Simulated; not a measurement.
# 5-layer F-CC-F chair (AA) in a perpendicular field

What dipole does a perpendicular field induce in the 5-layer F-CC-F chair (AA), and does the gap follow? A positive field points along +c.

Method: plane-wave DFT, PBE-D3(BJ), built-in PAW.

## (1) The structure

The cell holds 20 atoms: 10 F and 10 C. Its edges and angles: a = 2.508 Å, b = 2.508 Å, c = 44.633 Å, α = 90.0°, β = 90.0°, γ = 120.0°. Regions: layer 1: F-CC-F chair, 4 atoms (2 F and 2 C); layer 2: F-CC-F chair, 4 atoms (2 F and 2 C); layer 3: F-CC-F chair, 4 atoms (2 F and 2 C); layer 4: F-CC-F chair, 4 atoms (2 F and 2 C); layer 5: F-CC-F chair, 4 atoms (2 F and 2 C). Vacuum lies along c.

## (2) Relaxing the slab

The starting cell is a guess, so the in-plane lattice and the atoms are relaxed first, with the slab cut off from its images along the normal. The program lengthens the vector along the normal by itself, so c and the volume that it reports differ from the typed ones.

Contents of input.yaml:

```yaml
crystal:
  lattice:
    - [2.508, 0.0, 0.0]
    - [-1.254, 2.1719917127, 0.0]
    - [0.0, 0.0, 44.6333333333]
  atoms:
    - { symbol: F, position: [0.6666666667, 0.3333333333, 0.2016430172] }
    - { symbol: C, position: [0.6666666667, 0.3333333333, 0.2314413742] }
    - { symbol: C, position: [0.3333333333, 0.6666666667, 0.2427931292] }
    - { symbol: F, position: [0.3333333333, 0.6666666667, 0.2725914862] }
    - { symbol: F, position: [0.6666666667, 0.3333333333, 0.3330843913] }
    - { symbol: C, position: [0.6666666667, 0.3333333333, 0.3628827483] }
    - { symbol: C, position: [0.3333333333, 0.6666666667, 0.3742345034] }
    - { symbol: F, position: [0.3333333333, 0.6666666667, 0.4040328603] }
    - { symbol: F, position: [0.6666666667, 0.3333333333, 0.4645257655] }
    - { symbol: C, position: [0.6666666667, 0.3333333333, 0.4943241225] }
    - { symbol: C, position: [0.3333333333, 0.6666666667, 0.5056758775] }
    - { symbol: F, position: [0.3333333333, 0.6666666667, 0.5354742345] }
    - { symbol: F, position: [0.6666666667, 0.3333333333, 0.5959671397] }
    - { symbol: C, position: [0.6666666667, 0.3333333333, 0.6257654966] }
    - { symbol: C, position: [0.3333333333, 0.6666666667, 0.6371172517] }
    - { symbol: F, position: [0.3333333333, 0.6666666667, 0.6669156087] }
    - { symbol: F, position: [0.6666666667, 0.3333333333, 0.7274085138] }
    - { symbol: C, position: [0.6666666667, 0.3333333333, 0.7572068708] }
    - { symbol: C, position: [0.3333333333, 0.6666666667, 0.7685586258] }
    - { symbol: F, position: [0.3333333333, 0.6666666667, 0.7983569828] }
  periodic: [true, true, false]
kpoints:
  mp_grid: { grid: [18, 18, 1] }
hamiltonian:
  xc: pbe
  dispersion: d3bj
scf:
  occupations: { method: fermi_dirac, width: 0.05 }
  convergence: { dr2_threshold: 1.0e-09 }
relax:
  f_tol: 0.004
  max_steps: 90
  cell: {}
output:
  write_potential: true
  write_density: true
  volumetric_format: npy
```

Command:

```bash
dft run input.yaml --threads 8 --pin off --max-ram 12288MiB --backend cpu --events-out ev --progress --plain --runs-dir out
```

Numbers of over 12 decimals in the logs are rounded to 6 here.

The program printed:

```text
Warning: crystal.periodic: the lattice vector that does not repeat stood 0.000° off the slab's normal, 44.633 Å along it as the deck builds it. The run solves the slab on a vector along the normal, 77.067 Å long, with every atom where it was (on the deck's vector they left 18.00 Å outside them, and the widest stretch free of ions among them is 2.70 Å). A fractional position that the run reports is one of the run's ce [...]
Warning: relax.cell: scf.convergence.dr2_threshold = 1e-9 eV is looser than the 1.49031173198e-10 eV advised for a relaxation that steers and ends on the stress (1e-10 eV for each atom of the cell: 20, times the square of relax.cell.stress_2d_tol = 0.05 N/m over 36.6 Å (the atoms' height at the walk's start and 5 Å past either face), 1.365e-2 GPa, over a crystal's default 0.05). What an SCF threshold leaves in a stress goes as its square root, and in the free energy as the threshold itself, and one threshold admits the most on a small cell: [figures from the program's tests cut] Set scf.convergence.dr2_threshold to 1.49031173198e-10 eV or tighter. [rest of the remark cut]
crystal.periodic: the lattice vector that does not repeat stood 0.000° off the slab's normal, 44.633 Å along it as the deck builds it. The run solves the slab on a vector along the normal, 77.067 Å long, with every atom where it was (on the deck's vector they left 18.00 Å outside them, and the widest stretch free of ions among them is 2.70 Å). A fractional position that the run reports is one of the run's cell, which [...]
Engine: dft, aarch64-unknown-linux-gnu
Pseudopotentials: kind: paw
Pseudopotential: F, paw, valence charge 7, recommended cutoff 420 eV (normal), F.paw
Pseudopotential: C, paw, valence charge 4, recommended cutoff 420 eV (normal), C.paw
Functional definition: PBE
  parameter kappa = 0.804
  parameter beta = 0.066725
  exchange = pbe_x(kappa = kappa, mu = beta*pi^2/3)
  correlation = pbe_c(beta = beta)
Crystal: 20 atoms, lattice volume = 419.810 Å³
Basis set: ecut = 420 eV, 8195 PW (Γ), exchange–correlation on 36×36×1080 points (8 copies of the dense FFT grid, shifted against one another)
Bands: 75, of which v1, the nominal top of the filled ones, is band 55 counted from 1 (54 counted from 0)
Symmetry: 12 space group operations
Space group: P-3m1 (ITA 164), of the structure as read, at distance tolerance 7.5e-5 Å
k-points: 37 of 324
Non-local potential: F, projectors of the file, l = 0: 2, l = 1: 2, l = 2: 1
Non-local potential: C, projectors of the file, l = 0: 2, l = 1: 2, l = 2: 1
PAW form: soft (Blöchl's): semilocal exchange-correlation on the pseudo side does not see the compensation charge
PAW one-centre angular grid: F, 110 points (default); XC on 64 Gauss nodes
PAW one-centre angular grid: C, 110 points (default); XC on 64 Gauss nodes
Initial density: superposition of atomic densities (neutral atoms: chi_scale 0, normalization atom), corrected by the library's trained network
Initial wavefunctions: pseudopotential atomic-orbital guess
Functional: x = pbe(κ = 0.804, μ = 0.219515), c = pbe(β = 0.066725)
SCF iter   1: F=—  HF=-10582.285609 eV  |F-HF|=—  |Δ(HF+E_count)|=         —  Δρ=5.89e-3  dr2=5.39e-2  ethr=1.77e-3  ⟨swp⟩=10.9  Hψ=18542  notcnv=0  defer=186
preconditioner: auto → Resta (q_TF=auto, 2.182 Å⁻¹)  ε∞=1.9  [insulator: Δε(μ)=3.083 eV  Ē_g=19.557 eV  σ=0.050 eV  W_gap=1.00  n_scr=52 (ndim 8)  ℏωp=19.0 eV  f_vac=0.626  D(μ)=0.00/eV (n_scr^D=0)  ε∞_Penn≈1.9  vacuum switching on, ρ_ref=2.8e-2 e/Å³]
SCF iter   2: F=—  HF=-10582.281181 eV  |F-HF|=—  |Δ(HF+E_count)|=   4.43e-3  Δρ=2.76e-3  dr2=1.22e-2  ethr=4.90e-5  ⟨swp⟩=3.5  Hψ=6852  notcnv=0  defer=520
SCF iter   3: F=—  HF=-10582.282475 eV  |F-HF|=—  |Δ(HF+E_count)|=   1.29e-3  Δρ=1.01e-3  dr2=3.00e-3  ethr=1.11e-5  ⟨swp⟩=2.8  Hψ=5183  notcnv=0  defer=520
SCF iter   4: F=—  HF=-10582.282386 eV  |F-HF|=—  |Δ(HF+E_count)|=   8.82e-5  Δρ=1.52e-4  dr2=4.95e-5  ethr=2.73e-6  ⟨swp⟩=2.8  Hψ=4806  notcnv=0  defer=520
SCF iter   5: F=—  HF=-10582.282535 eV  |F-HF|=—  |Δ(HF+E_count)|=   1.49e-4  Δρ=6.11e-5  dr2=1.21e-5  ethr=4.50e-8  ⟨swp⟩=3.6  Hψ=6157  notcnv=0  defer=520
SCF iter   6: F=—  HF=-10582.282531 eV  |F-HF|=—  |Δ(HF+E_count)|=   3.86e-6  Δρ=2.20e-5  dr2=1.49e-6  ethr=1.10e-8  ⟨swp⟩=2.8  Hψ=4562  notcnv=0  defer=520
SCF iter   7: F=—  HF=-10582.282605 eV  |F-HF|=—  |Δ(HF+E_count)|=   7.41e-5  Δρ=9.05e-6  dr2=1.80e-7  ethr=1.35e-9  ⟨swp⟩=3.2  Hψ=4873  notcnv=0  defer=520
SCF iter   8: F=—  HF=-10582.282606 eV  |F-HF|=—  |Δ(HF+E_count)|=   2.63e-7  Δρ=1.83e-6  dr2=8.41e-9  ethr=1.64e-10  ⟨swp⟩=2.8  Hψ=5195  notcnv=0  defer=520
SCF iter   9: F=—  HF=-10582.282606 eV  |F-HF|=—  |Δ(HF+E_count)|=   1.68e-9  Δρ=7.54e-7  dr2=1.23e-9  ethr=1.00e-12  ⟨swp⟩=11.8  Hψ=21751  notcnv=0
SCF iter  10: F=-10582.282606 eV  HF=-10582.282606 eV  |F-HF|=2.21e-9  |Δ(HF+E_count)|=   2.76e-9  Δρ=1.59e-7  dr2=4.89e-11  ethr=1.00e-12  ⟨swp⟩=9.8  Hψ=18218  notcnv=0
SCF 1 converged in 10 iterations: F = -10582.282606 eV  dr2 = 4.89e-11
  greatest PAW one-centre occupation: 0.935 electrons in one spin orbital (limit 2), on the F atom at site 15 (counted from 0), in its partial waves of l = 0
relax step   1: F+E_penalty+E_count = -10582.28260570 eV  Δ(F+E_penalty+E_count) = +0.000e0 eV  max|allowed force component| = 1.754e0 eV/Å  Δτ_max = 0.0000 Å  P = +55.416 N/m  Ω = 419.810 Å³  fix = [c, alpha, beta]  reactions: c +0.000 N/m  (10 SCF iters, accepted)
Crystal: 20 atoms, lattice volume = 439.682 Å³
Basis set: ecut = 420 eV, 8783 PW (Γ), exchange–correlation on 36×36×1080 points (8 copies of the dense FFT grid, shifted against one another)
Initial density: handed on by an earlier stage of this run
Initial wavefunctions: those handed on with the density
iter 1 solved again at ethr=1.95e-4 eV; its pass at ethr=3.10e-3 eV (dr2=2.14e-1 eV) is discarded
SCF iter   1: F=—  HF=-10583.073118 eV  |F-HF|=—  |Δ(HF+E_count)|=         —  Δρ=8.02e-3  dr2=2.17e-1  ethr=1.95e-4  ⟨swp⟩=5.2  Hψ=16657  notcnv=0  defer=93
preconditioner: auto → Resta (q_TF=auto, 2.166 Å⁻¹)  ε∞=2.0  [insulator: Δε(μ)=2.985 eV  Ē_g=19.026 eV  σ=0.050 eV  W_gap=1.00  n_scr=52 (ndim 8)  ℏωp=18.6 eV  f_vac=0.629  D(μ)=0.00/eV (n_scr^D=0)  ε∞_Penn≈2.0  vacuum switching on, ρ_ref=2.6e-2 e/Å³]
SCF iter   2: F=—  HF=-10583.012885 eV  |F-HF|=—  |Δ(HF+E_count)|=   6.02e-2  Δρ=3.65e-3  dr2=3.06e-2  ethr=1.95e-4  ⟨swp⟩=4.5  Hψ=5571  notcnv=0  defer=79
SCF iter   3: F=—  HF=-10583.010974 eV  |F-HF|=—  |Δ(HF+E_count)|=   1.91e-3  Δρ=1.39e-3  dr2=3.65e-3  ethr=2.78e-5  ⟨swp⟩=3.1  Hψ=5898  notcnv=0  defer=171
[...]
iter 1 solved again at ethr=2.03e-7 eV; its pass at ethr=3.10e-3 eV (dr2=2.23e-4 eV) is discarded
SCF iter   1: F=—  HF=-10583.250238 eV  |F-HF|=—  |Δ(HF+E_count)|=         —  Δρ=2.61e-6  dr2=3.77e-9  ethr=2.03e-7  ⟨swp⟩=6.6  Hψ=30899  notcnv=0  defer=4
eigensolver tolerance schedule: the retry pair's looser diagonalisation over-reported the residual by 59095.73 of it (diagonalisation noise at an unbounded share of the residual, at the tolerance the schedule requests for it); recorded, not acted on — ethr = c·dr2/N_el stays at c = 1.0e-1
preconditioner: auto → Resta (q_TF=auto, 2.157 Å⁻¹)  ε∞=2.0  [insulator: Δε(μ)=3.008 eV  Ē_g=18.513 eV  σ=0.050 eV  W_gap=1.00  n_scr=52 (ndim 8)  ℏωp=18.4 eV  f_vac=0.626  D(μ)=0.00/eV (n_scr^D=0)  ε∞_Penn≈2.0  vacuum switching on, ρ_ref=2.5e-2 e/Å³]
SCF iter   2: F=—  HF=-10583.250616 eV  |F-HF|=—  |Δ(HF+E_count)|=   3.78e-4  Δρ=1.22e-6  dr2=9.53e-10  ethr=1.00e-12  ⟨swp⟩=19.4  Hψ=33946  notcnv=0
iter 3 met the thresholds in force, and the SCF goes on: an eigenvalue changes by 9.67 meV, over its tolerance of 1.03 meV (output.eigenvalues, Limitations)
SCF iter   3: F=-10583.250622 eV  HF=-10583.250619 eV  |F-HF|=2.91e-6  |Δ(HF+E_count)|=   3.09e-6  Δρ=7.03e-7  dr2=2.32e-10  ethr=1.00e-12  ⟨swp⟩=10.3  Hψ=18540  notcnv=0
iter 4 met the thresholds in force, and the SCF goes on: an eigenvalue changes by 8.22 meV, over its tolerance of 1.03 meV (output.eigenvalues, Limitations)
SCF iter   4: F=-10583.250622 eV  HF=-10583.250622 eV  |F-HF|=1.78e-7  |Δ(HF+E_count)|=   2.73e-6  Δρ=1.58e-7  dr2=6.67e-11  ethr=1.00e-12  ⟨swp⟩=11.5  Hψ=19858  notcnv=0
Mixer restart at iter 4: flushing history
SCF iter   5: F=-10583.250622 eV  HF=-10583.250622 eV  |F-HF|=2.40e-10  |Δ(HF+E_count)|=   1.78e-7  Δρ=3.08e-7  dr2=4.38e-10  ethr=1.00e-12  ⟨swp⟩=10.6  Hψ=19513  notcnv=0
SCF 16 converged in 5 iterations: F = -10583.250622 eV  dr2 = 4.38e-10
relax step  16: F+E_penalty+E_count = -10583.25062185 eV  Δ(F+E_penalty+E_count) = -1.866e-4 eV  max|allowed force component| = 1.028e-4 eV/Å  Δτ_max = 0.0000 Å  P = +0.005 N/m  Ω = 450.331 Å³  fix = [c, alpha, beta]  reactions: c +0.000 N/m  stress off target by 4.82e-3 N/m on what of the cell is left free  SCF on the basis re-selected at this cell (its energy is not comparable with the rows above)  (5 SCF iters)
basis re-selected at this cell: Δ(F+E_penalty+E_count) = -1.866e-4 eV, ΔP = +0.003 N/m vs the last step (what re-selecting the basis moved, of the pressure what is left beyond the Pulay correction that the steps carried, after the strain that the cell walked since its last selection, with what the two solves' SCF thresholds leave and, on support functions, any second-order correction that the steps lacked; it is no m [...]
WARN: The output density's exchange-correlation potential varies sharply where the density is thin. Do not read a vacuum level from v_tot or v_xc, or from such a field of the output density. On a cell that repeats whose density bears no net charge and no dipole along the vacuum's axis use v_es (v_loc + v_h of the components); under efield.dipole_correction with no amplitude use v_es + v_field, which holds any externa [...]
SCF converged after 5 iterations
an eigenvalue changed by more than its tolerance at an iteration that met the thresholds in force, so the SCF went on 2 times, its first undamped step at iteration 4: the last check found none over its tolerance
Free energy (F): -10583.250622 eV
Harris-Foulkes:  -10583.250622 eV  (|F-HF|=2.40e-10)
Internal energy: -10583.250622 eV  (E = F + TS)
E sigma→0 (E₀):  -10583.250622 eV
Fermi energy:    -6.127436 eV
--- Per-component energies (eV) ---
  E_band       = -1911.825739
  E_kinetic    = 2958.165869
  E_local      = -1779751.288855  (includes V_loc(G=0)·N_el)
  E_nonlocal   = 997.642008
  E_hartree    = 888107.458312
  E_xc         = -1270.620678
  E_vxc        = -1608.678626  (∫ρ·V_xc dr)
  E_paw        = -2993.711026  (= ΣΔE_a)
  E_vpaw       = -722.600068  (= ΣTr[D̂ρ^β])
  E_aug_tail   = 0.020870  (compensation charges beyond the density's cutoff)
  E_ewald      = 881370.781799
  E_disp       = -1.698920  (pairwise vdW)
  E_smearing   = -0.000000  (= −TS)
  E_closure    = 0.000000  (closes the sum)
  Σ components = -10583.250622   (vs F -10583.250622, Δ=0.00e0)
--- Forces (eV/Å), atoms counted from 1 ---
  atom   1  F     -0.00000000     0.00000000    -0.00001644
  atom   2  C      0.00000000    -0.00000000     0.00005062
  atom   3  C     -0.00000000     0.00000000    -0.00008977
  atom   4  F      0.00000000    -0.00000000    -0.00003577
  atom   5  F     -0.00000000     0.00000000     0.00005487
  atom   6  C      0.00000000    -0.00000000     0.00009148
  atom   7  C      0.00000000     0.00000000    -0.00007103
  atom   8  F      0.00000000    -0.00000000    -0.00005574
  atom   9  F     -0.00000000     0.00000000     0.00009317
  atom  10  C      0.00000000    -0.00000000     0.00010277
  atom  11  C      0.00000000     0.00000000    -0.00010277
  atom  12  F      0.00000000    -0.00000000    -0.00009317
  atom  13  F     -0.00000000     0.00000000     0.00005574
  atom  14  C      0.00000000    -0.00000000     0.00007103
  atom  15  C     -0.00000000     0.00000000    -0.00009148
  atom  16  F      0.00000000    -0.00000000    -0.00005487
  atom  17  F     -0.00000000     0.00000000     0.00003577
  atom  18  C      0.00000000    -0.00000000     0.00008977
  atom  19  C      0.00000000     0.00000000    -0.00005062
  atom  20  F      0.00000000    -0.00000000     0.00001644
  max |Σ_I F_I| component: 6.48e-17 eV/Å
--- 2D stress c σ (N/m, compression-positive) ---
        0.004820      -0.000000       0.000000
       -0.000000       0.004820       0.000000
        0.000000       0.000000       0.000000
  P = ½ c Tr σ = 0.0048 N/m
--- Band table (eV; the first three rows and the last of 37) ---
  k-point 0: bands = [... 51 lower, -7.6938, -7.6938, -7.6922, -7.6922, -4.6841, -4.5934, -4.4613, -4.3187, ... 16 higher]
  k-point 1: bands = [... 51 lower, -7.7781, -7.7741, -7.7707, -7.7688, -4.5056, -4.4148, -4.2822, -4.1383, ... 16 higher]
  k-point 2: bands = [... 51 lower, -7.9784, -7.9733, -7.9689, -7.9662, -4.0859, -3.9979, -3.8690, -3.7280, ... 16 higher]
  k-point 36: bands = [... 51 lower, -10.7361, -10.7001, -10.6657, -10.6413, 1.2073, 1.2073, 1.2288, 1.2288, ... 16 higher]
  ° read free of the cell's end (the report's vacuum.weakly_bound_levels)
--- Relaxed structure (13 steps of the walk, 13 accepted, 3 SCFs on fresh bases) ---
  F+E_penalty+E_count = -10583.25062185 eV   max|allowed force component| = 1.028e-4 eV/Å   (the final SCF, on the basis selected at the relaxed cell)
  cell:  # Å, volume = 450.3309 Å³
    - [2.597570, 0.0, 0]
    - [-1.298785, 2.249562, 0]
    - [0, 0, 77.066667]
  atoms:
    - { symbol: F, position: [0.666667, 0.333333, 0.114669] }
    - { symbol: C, position: [0.666667, 0.333333, 0.132465] }
    - { symbol: C, position: [0.333333, 0.666667, 0.138851] }
    - { symbol: F, position: [0.333333, 0.666667, 0.156642] }
    - { symbol: F, position: [0.666667, 0.333333, 0.191663] }
    - { symbol: C, position: [0.666667, 0.333333, 0.209454] }
    - { symbol: C, position: [0.333333, 0.666667, 0.215839] }
    - { symbol: F, position: [0.333333, 0.666667, 0.233630] }
    - { symbol: F, position: [0.666667, 0.333333, 0.268593] }
    - { symbol: C, position: [0.666667, 0.333333, 0.286384] }
    - { symbol: C, position: [0.333333, 0.666667, 0.292769] }
    - { symbol: F, position: [0.333333, 0.666667, 0.310560] }
    - { symbol: F, position: [0.666667, 0.333333, 0.345522] }
    - { symbol: C, position: [0.666667, 0.333333, 0.363313] }
    - { symbol: C, position: [0.333333, 0.666667, 0.369698] }
    - { symbol: F, position: [0.333333, 0.666667, 0.387489] }
    - { symbol: F, position: [0.666667, 0.333333, 0.422510] }
    - { symbol: C, position: [0.666667, 0.333333, 0.440301] }
    - { symbol: C, position: [0.333333, 0.666667, 0.446688] }
    - { symbol: F, position: [0.333333, 0.666667, 0.464483] }
```

Wall time 3.3 min (8 threads of Arm Neoverse V2, shared host); peak memory 2.3 GiB.

Step by step:

```
step  energy less that of the first step (eV)  largest force component (eV/Å)  volume (Å³)
   1                                   0.0000                          1.7544       419.81
   2                                  -0.7281                          0.8417       439.68
   3                                  -0.8286                          0.1718       445.99
   4                                  -0.8277                          0.0203       447.74
   5                                  -0.8294                          0.0111       447.32
   6                                  -0.8304                          0.0048       447.06
   7                                  -0.8307                          0.0085       447.00
   8                                  -0.8306                          0.0092       447.08
   9                                  -0.8304                          0.0047       447.15
  10                                  -0.8303                          0.0013       447.18
 11*                                  -0.9617                          0.0074       447.18
  12                                  -0.9593                          0.0022       449.90
  13                                  -0.9583                          0.0019       450.25
 14*                                  -0.9681                          0.0023       450.25
  15                                  -0.9678                          0.0001       450.33
 16*                                  -0.9680                          0.0001       450.33
```

Relaxation steps marked * repeat the geometry before them on a plane-wave basis chosen anew for their cell, so energy and pressure can jump there.

The run keeps the 12 symmetry operations that it works with, so distortions that break them were not tested.

```
cell as run  before  after  change
      a (Å)   2.508  2.598  +3.6 %
      b (Å)   2.508  2.598  +3.6 %
```

The atoms that moved most (Å, along periodic axes as changes of fractional coordinates times the final cell, across vacuum about the mean position):

```
atom     dx     dy      dz  length
 F20  0.000  0.000   0.163   0.163
  F1  0.000  0.000  -0.163   0.163
  C3  0.000  0.000  -0.136   0.136
 C18  0.000  0.000   0.136   0.136
  C2  0.000  0.000  -0.121   0.121
 C19  0.000  0.000   0.121   0.121
 F16  0.000  0.000   0.096   0.096
  F5  0.000  0.000  -0.096   0.096
```

Numbers from this step:

```yaml
gap_on_the_k_mesh: 3.008 eV
```

The lattice constant a goes from 2.508 to 2.598 Å.

[end of part 1 of 3]

[Logs are printed without paths, hosts, clocks, repeated set-up lines and the standing remarks that a program may print on its own settings, such as how far it seeks lower states.]

[Hosts, paths, dates, database ids (printed as entryN), source tags and the programs' standing remarks are cut or masked in the printed files.]

[Maps of the electrostatic potential energy from the program leave out the sawtooth potential of an applied field or a dipole correction, so their vacuum need not be flat; planar profiles and work functions include it.]
